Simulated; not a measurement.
## Ge3F2 (fluorine-terminated (110) film, 3 layers): the gap up the ladder of methods

What gap does each level of theory give for Ge3F2 (fluorine-terminated (110) film, 3 layers), and in what time?

Method: density functionals, hybrids and G0W0, plane waves, PAW.

Report form: the programs' logs are mostly left out.

In doubt: masses and optical values from hybrid runs of this build are listed as unsure, which bears on the screening that GW takes from such a start.

### Step 1. Starting point

The cell holds 10 atoms: 6 Ge and 4 F. Cell: a = 4.001 Å, b = 5.658 Å, c = 36.800 Å, α = 90.0°, β = 90.0°, γ = 90.0°. It derives from Ge. Vacuum lies along c.

The structure was relaxed with PBEsol (ions only). The runs that relaxed it are not among those shown. The Coulomb interaction is cut off across the vacuum.

The logs state that the PAW files were generated under PBE.

### Step 2. PBEsol on the 6×4×1 mesh

Levels along a band path and on the mesh show where this functional puts the band edges.

This step: DFT, PBEsol, plane waves, PAW; PAW set soft_1.

The input, input.yaml:

```yaml
crystal:
  lattice:
    - [4.000810168, 0.0, 0.0]
    - [0.0, 5.658, 0.0]
    - [0.0, 0.0, 36.8]
  atoms:
    - { symbol: Ge, position: [0.0, 0.0031341128, 0.4458517281] }
    - { symbol: Ge, position: [0.0, 0.7493803981, 0.5] }
    - { symbol: Ge, position: [0.5, 0.5006196019, 0.5] }
    - { symbol: Ge, position: [0.5, 0.2468658872, 0.4458517281] }
    - { symbol: Ge, position: [0.0, 0.0031341128, 0.5541482719] }
    - { symbol: Ge, position: [0.5, 0.2468658872, 0.5541482719] }
    - { symbol: F, position: [0.0, 0.8189139309, 0.4079086255] }
    - { symbol: F, position: [0.5, 0.4310860691, 0.4079086255] }
    - { symbol: F, position: [0.0, 0.8189139309, 0.5920913745] }
    - { symbol: F, position: [0.5, 0.4310860691, 0.5920913745] }
  periodic: [true, true, false]
kpoints:
  mp_grid: { grid: [6, 4, 1] }
  band_path:
    path: [[0, 0, 0], [0.5, 0, 0], [0.5, 0.5, 0], [0, 0.5, 0], [0, 0, 0]]
    npoints: 10
hamiltonian:
  xc: pbesol
  pseudopotentials: { kind: paw, paw: { folder: soft_1 }, xc_functional: pbe }
scf:
  occupations: { method: fermi_dirac, width: 0.02 }
  n_extra_bands: 7
output:
  eigenvalues: true
  forces: true
  stress: true
  write_density: true
  write_potential: true
  elf: true
  volumetric_format: npy
```

Command:

```bash
$ dft run input.yaml --threads 3 --pin off --max-ram 92160MiB --backend cuda --events-out ev --progress --plain --runs-dir out --devices 1 --max-vram 13GiB
```

The job ended after 10 s (1 × NVIDIA H100 80GB HBM3 (shared by 6 runs) with 3 threads of AMD EPYC 7R13 (Zen 3), shared host; peak memory 1.4 GiB; 14 s of CPU time).

Numbers from this step:

```yaml
filled_bands: 56
gap: 0.5809 eV
valence_top_at: Γ
conduction_bottom_at: k = (0.000, 0.350, 0.000)
least_direct_gap: 0.9390 eV
cell_height: 36.8 Å
thickness_between_outer_atoms: 6.778 Å
ionisation_potential_top_face: 6.789 eV
electron_affinity_top_face: 6.208 eV
```

Over mesh and path the gap is 0.581 eV, from k = Γ to k = (0.000, 0.350, 0.000). The least direct gap found is 0.939 eV, at k = (0.000, 0.100, 0.000). The program's warnings for this run: xc potential rough in thin density.

### Step 3. PBEsol+SOC on the 6×4×1 mesh

This run has two-component orbitals with spin-orbit coupling.

This step: DFT, PBEsol with spin-orbit coupling, plane waves, PAW; PAW set soft_1.

input.yaml, as its differences from that of step 2:

```diff
@@ -20,10 +20,19 @@
   band_path:
-    path: [[0, 0, 0], [0.5, 0, 0], [0.5, 0.5, 0], [0, 0.5, 0], [0, 0, 0]]
-    npoints: 10
+    path:
+      - [0.0, 0.0, 0.0]
+      - [0.5, 0.0, 0.0]
+      - [0.5, 0.5, 0.0]
+      - [0.0, 0.5, 0.0]
+      - [0.0, 0.35, 0.0]
+      - [0.0, 0.1, 0.0]
+    npoints: 1
 hamiltonian:
   xc: pbesol
-  pseudopotentials: { kind: paw, paw: { folder: soft_1 }, xc_functional: pbe }
+  pseudopotentials: { kind: paw_fr, paw: { folder: soft_1 }, xc_functional: pbe }
 scf:
   occupations: { method: fermi_dirac, width: 0.02 }
-  n_extra_bands: 7
+  n_extra_bands: 14
+magnetization:
+  noncollinear: true
+  spin_orbit: true
 output:
```

Elapsed: 12 s, on 1 × NVIDIA H100 80GB HBM3 (shared by 6 runs) with 3 threads; peak memory 2.3 GiB; 23 s of CPU time.

This step gave:

```
gap                             : 0.5818 eV
valence top at                  : Γ
conduction bottom at            : k = (0.000, 0.350, 0.000)
least direct gap                : 0.9409 eV
cell height                     : 36.8 Å
thickness between outer atoms   : 6.778 Å
ionisation potential (top face) : 6.789 eV
electron affinity (top face)    : 6.207 eV
```

Over mesh and listed points the gap is 0.582 eV, from k = Γ to k = (0.000, 0.350, 0.000). The least direct gap found is 0.941 eV, at k = (0.000, 0.100, 0.000). PBEsol+SOC against PBEsol: 0.582 − 0.581 = +0.001 eV, with the same mesh, set of files (read in its fully relativistic form for the spin-orbit run) and cutoff, and both edges at the same k points. The spin-orbit run sees mesh and listed points alone, so its gap is an upper bound: the coupling can move an edge off these points, and the change over the zone, its sign included where it is small, is not known. The program's warnings for this run: xc potential rough in thin density.

### Step 4. HSE06 on the 6×4×1 mesh

HSE06 mixes in a quarter of exact exchange at short range.

This step: DFT, HSE06, plane waves, PAW; PAW set soft_1.

input.yaml, as its differences from that of step 3:

```diff
@@ -29,17 +29,8 @@
 hamiltonian:
-  xc: pbesol
-  pseudopotentials: { kind: paw_fr, paw: { folder: soft_1 }, xc_functional: pbe }
+  xc: hse06
+  pseudopotentials: { kind: paw, paw: { folder: soft_1 } }
 scf:
-  occupations: { method: fermi_dirac, width: 0.02 }
-  n_extra_bands: 14
-magnetization:
-  noncollinear: true
-  spin_orbit: true
+  occupations: { method: fixed }
+  n_extra_bands: 7
 output:
   eigenvalues: true
-  forces: true
-  stress: true
-  write_density: true
-  write_potential: true
-  elf: true
-  volumetric_format: npy
```

Run time: 87 s. Hardware: 1 × NVIDIA H100 80GB HBM3 (shared by 6 runs) with 3 threads; peak memory 2.7 GiB; 2.7 min of CPU time.

Numbers from this step:

```
gap                             : 1.349 eV
valence top at                  : Γ
conduction bottom at            : k = (0.000, 0.350, 0.000)
least direct gap                : 1.866 eV
ionisation potential (top face) : 7.399 eV
electron affinity (top face)    : 6.050 eV
exact-exchange fraction         : 0.25
```

Over mesh and listed points the gap is 1.349 eV, from k = Γ to k = (0.000, 0.350, 0.000). The least direct gap found is 1.866 eV, at k = (0.000, 0.100, 0.000). On the 6×4×1 mesh alone the same run gives 1.350 eV, so that mesh misses an edge of HSE06: 1.350 − 1.349 = +0.001 eV. HSE06 against PBEsol: 1.349 − 0.581 = +0.768 eV, with the same mesh, files and cutoff, and both edges at the same k points.

### Step 5. G0W0@PBEsol, 4×4×1 mesh, 1228 empty bands, screening to 75 eV, PAW set soft_1 files

G0W0 replaces the xc potential by a self-energy built once from the orbitals of the start. Levels are corrected in the window of bands that the input names, at points of the mesh.

This step: G0W0 on PBEsol, plane waves, PAW; PAW set soft_1.

input.yaml, as its differences from that of step 4:

```diff
@@ -18,19 +18,14 @@
 kpoints:
-  mp_grid: { grid: [6, 4, 1] }
-  band_path:
-    path:
-      - [0.0, 0.0, 0.0]
-      - [0.5, 0.0, 0.0]
-      - [0.5, 0.5, 0.0]
-      - [0.0, 0.5, 0.0]
-      - [0.0, 0.35, 0.0]
-      - [0.0, 0.1, 0.0]
-    npoints: 1
+  mp_grid: { grid: [4, 4, 1] }
 hamiltonian:
-  xc: hse06
-  pseudopotentials: { kind: paw, paw: { folder: soft_1 } }
+  xc: pbesol
+  pseudopotentials: { kind: paw, paw: { folder: soft_1 }, xc_functional: pbe }
 scf:
   occupations: { method: fixed }
-  n_extra_bands: 7
-output:
-  eigenvalues: true
+  convergence: { dr2_threshold: 1.0e-10 }
+gw:
+  n_empty_bands: 1228
+  ecut_chi: 75.0
+  qp_bands: [v3, c3]
+  qp_kpoints: band_edges
+  screening: { model: contour_deformation }
```

Elapsed: 1.8 min, on 1 × NVIDIA H100 80GB HBM3 (shared by 6 runs) with 3 threads; peak memory 6.9 GiB.

This step gave:

| Quantity | Value |
| --- | --- |
| bands summed | 1284 |
| plane waves in the screening matrix | 1193 |
| G0W0 gap over the corrected points | 1.380 eV |
| k of the valence top | 0, 0, 0 |
| k of the conduction bottom | 0, -0.5, 0 |
| starting gap on the mesh | 0.6067 eV |
| Z at the valence top | 0.6987 |
| Z at the conduction bottom | 0.7027 |
| least direct G0W0 gap over the corrected points | 1.865 eV |

Over 5 of 9 irreducible mesh points the G0W0 gap is 1.380 eV, from k = Γ to k = (0.000, -0.500, 0.000). The PBEsol gap of this run on the mesh is 0.607 eV. The two states that bound the G0W0 gap lie that far apart at the start, so the correction of the gap is 1.380 − 0.607 = +0.773 eV.

### Step 6. G0W0@HSE06, 4×4×1 mesh, 571 empty bands, screening to 45 eV, PAW set soft_1 files

This step: G0W0 on HSE06, plane waves, PAW; PAW set soft_1.

input.yaml, as its differences from that of step 5:

```diff
@@ -20,10 +20,9 @@
 hamiltonian:
-  xc: pbesol
-  pseudopotentials: { kind: paw, paw: { folder: soft_1 }, xc_functional: pbe }
+  xc: hse06
+  pseudopotentials: { kind: paw, paw: { folder: soft_1 } }
 scf:
   occupations: { method: fixed }
-  convergence: { dr2_threshold: 1.0e-10 }
 gw:
-  n_empty_bands: 1228
-  ecut_chi: 75.0
+  n_empty_bands: 571
+  ecut_chi: 45
   qp_bands: [v3, c3]
```

Run time: 6.9 min. Hardware: 1 × NVIDIA H100 80GB HBM3 (shared by 6 runs) with 3 threads; peak memory 4.6 GiB.

Numbers from this step:

* bands summed: 627
* plane waves in the screening matrix: 571
* G0W0 gap over the corrected points: 1.943 eV
* k of the valence top: 0, 0, 0
* k of the conduction bottom: 0, -0.5, 0
* starting gap on the mesh: 1.389 eV
* Z at the valence top: 0.7691
* Z at the conduction bottom: 0.7710
* least direct G0W0 gap over the corrected points: 2.553 eV

Over 5 of 9 irreducible mesh points the G0W0 gap is 1.943 eV, from k = Γ to k = (0.000, -0.500, 0.000). The HSE06 gap of this run on the mesh is 1.389 eV. The two states that bound the G0W0 gap lie that far apart at the start, so the correction of the gap is 1.943 − 1.389 = +0.554 eV. G0W0@HSE06 against G0W0@PBEsol with 1284 bands: 1.943 − 1.380 = +0.563 eV. The runs also differ in empty bands (1228 and 571) and screening cutoff (eV) (75.0 and 45), so how much of this comes from the start alone is not known.

### Step 7. All levels together

Each gap is the least one over the points named; times are wall times on shared hosts, not benchmarks. A G0W0 time includes the run's own self-consistent start. Runs with listed points see these and the mesh alone, so an edge that moves elsewhere is missed. Rows marked * are further runs, not shown as steps, whose inputs differ from the G0W0 step on the same start in the columns given; solver thresholds can differ too.

| level | mesh | files, cutoff | bands summed, screening | points | gap (eV) | valence top | conduction bottom | least direct gap (eV) | time |
| --- | --- | --- | --- | --- | --- | --- | --- | --- | --- |
| PBEsol | 6×4×1 | soft_1 PAW, 420 eV | - | mesh and path | 0.581 | Γ | (0.000, 0.350, 0.000) | 0.939 | 10 s |
| PBEsol+SOC | 6×4×1 | soft_1 PAW, 420 eV | - | mesh and listed points | 0.582 | Γ | (0.000, 0.350, 0.000) | 0.941 | 12 s |
| HSE06 | 6×4×1 | soft_1 PAW, 420 eV | - | mesh and listed points | 1.349 | Γ | (0.000, 0.350, 0.000) | 1.866 | 87 s |
| G0W0@PBEsol* | 4×4×1 | soft_1 PAW, 420 eV | 552, 41 eV | all 9 irreducible mesh points | 1.237 | Γ | (0.000, -0.500, 0.000) | 1.729 | 53 s |
| G0W0@PBEsol | 4×4×1 | soft_1 PAW, 420 eV | 1284, 75 eV | 5 of 9 irreducible mesh points | 1.380 | Γ | (0.000, -0.500, 0.000) | 1.865 | 1.8 min |
| G0W0@HSE06 | 4×4×1 | soft_1 PAW, 420 eV | 627, 45 eV | 5 of 9 irreducible mesh points | 1.943 | Γ | (0.000, -0.500, 0.000) | 2.553 | 6.9 min |

### Step 8. Summary of results

| Item | Value |
| --- | --- |
| PBEsol, over mesh and path | 0.581 eV |
| PBEsol+SOC, over mesh and listed points | 0.582 eV |
| HSE06, over mesh and listed points | 1.349 eV |
| G0W0@PBEsol (1284 bands, 4×4×1), over 5 of 9 irreducible mesh points | 1.380 eV |
| G0W0@HSE06, over 5 of 9 irreducible mesh points | 1.943 eV |
| known limits | finite bands, screening cutoff and k mesh; no spin-orbit coupling in G0W0 |

**Reading.** The rows run from 0.581 eV (PBEsol) to 1.943 eV (G0W0@HSE06). They differ in mesh, bands and screening cutoff of G0W0 and the points over which the gap was sought as well as in level, so only pairs that share these are like for like. PBEsol+SOC against PBEsol: 0.582 − 0.581 = +0.001 eV, with the same mesh, set of files (read in its fully relativistic form for the spin-orbit run) and cutoff, and both edges at the same k points. The spin-orbit run sees mesh and listed points alone, so its gap is an upper bound: the coupling can move an edge off these points, and the change over the zone, its sign included where it is small, is not known. HSE06 against PBEsol: 1.349 − 0.581 = +0.768 eV, with the same mesh, files and cutoff, and both edges at the same k points. G0W0@PBEsol (1284 bands, 4×4×1) moves the gap of its own start on the mesh by 1.380 − 0.607 = +0.773 eV, between the same two levels. Over mesh and path, PBEsol puts the conduction bottom at k = (0.000, 0.350, 0.000), where no G0W0 correction was computed. The G0W0 gap over the whole zone is therefore not known from this run; at its settings it can only be equal to or under the 1.380 eV found, and no correction is carried over from another point. For the start itself the gap is 0.581 eV over mesh and path and 0.607 eV on the mesh of the G0W0 run, in runs that differ in mesh (6×4×1 and 4×4×1). G0W0@HSE06 moves the gap of its own start on the mesh by 1.943 − 1.389 = +0.554 eV, between the same two levels. Over mesh and listed points, HSE06 puts the conduction bottom at k = (0.000, 0.350, 0.000), where no G0W0 correction was computed. The G0W0 gap over the whole zone is therefore not known from this run; at its settings it can only be equal to or under the 1.943 eV found, and no correction is carried over from another point. For the start itself the gap is 1.349 eV over mesh and listed points and 1.389 eV on the mesh of the G0W0 run, in runs that differ in mesh (6×4×1 and 4×4×1). What spin-orbit coupling does to the G0W0 levels was not computed, so no sum with the G0W0 gap is formed. For G0W0@PBEsol: from 552 bands and 41 eV to 1284 bands and 75 eV the gap moves by 1.380 − 1.237 = +0.143 eV; bands and screening cutoff rise together, so their parts are not told apart. Two runs can't test a law of convergence, so the limit is not known. The other G0W0 rows are shown at one basis each (627 bands), so their distance from the limit is not known here. The G0W0 runs are scalar-relativistic. No pair of G0W0 runs that differ in the mesh alone is shown (4×4×1 is a supercell whose nearest images lie 16 Å apart), so the error from the mesh is not known here. G0W0 is shown with one set of atomic data (soft_1 PAW), so the error from the files is not known here.

[Paths, hosts, dates, memory and timing lines, banners, echoed tables and standing remarks are left out of the program output.]

[Logs are printed without paths, hosts, clocks, repeated set-up lines and the standing remarks that a program may print on its own settings, such as how far it seeks lower states.]

[Runs of the session that timed out or met a known fault of the program may be left out.]

[Cells called generated may have been cut or substituted from an entry of the Crystallography Open Database or the Materials Project.]

[Hosts, paths, dates, database ids (printed as entryN), source tags and the programs' standing remarks are cut or masked in the printed files.]
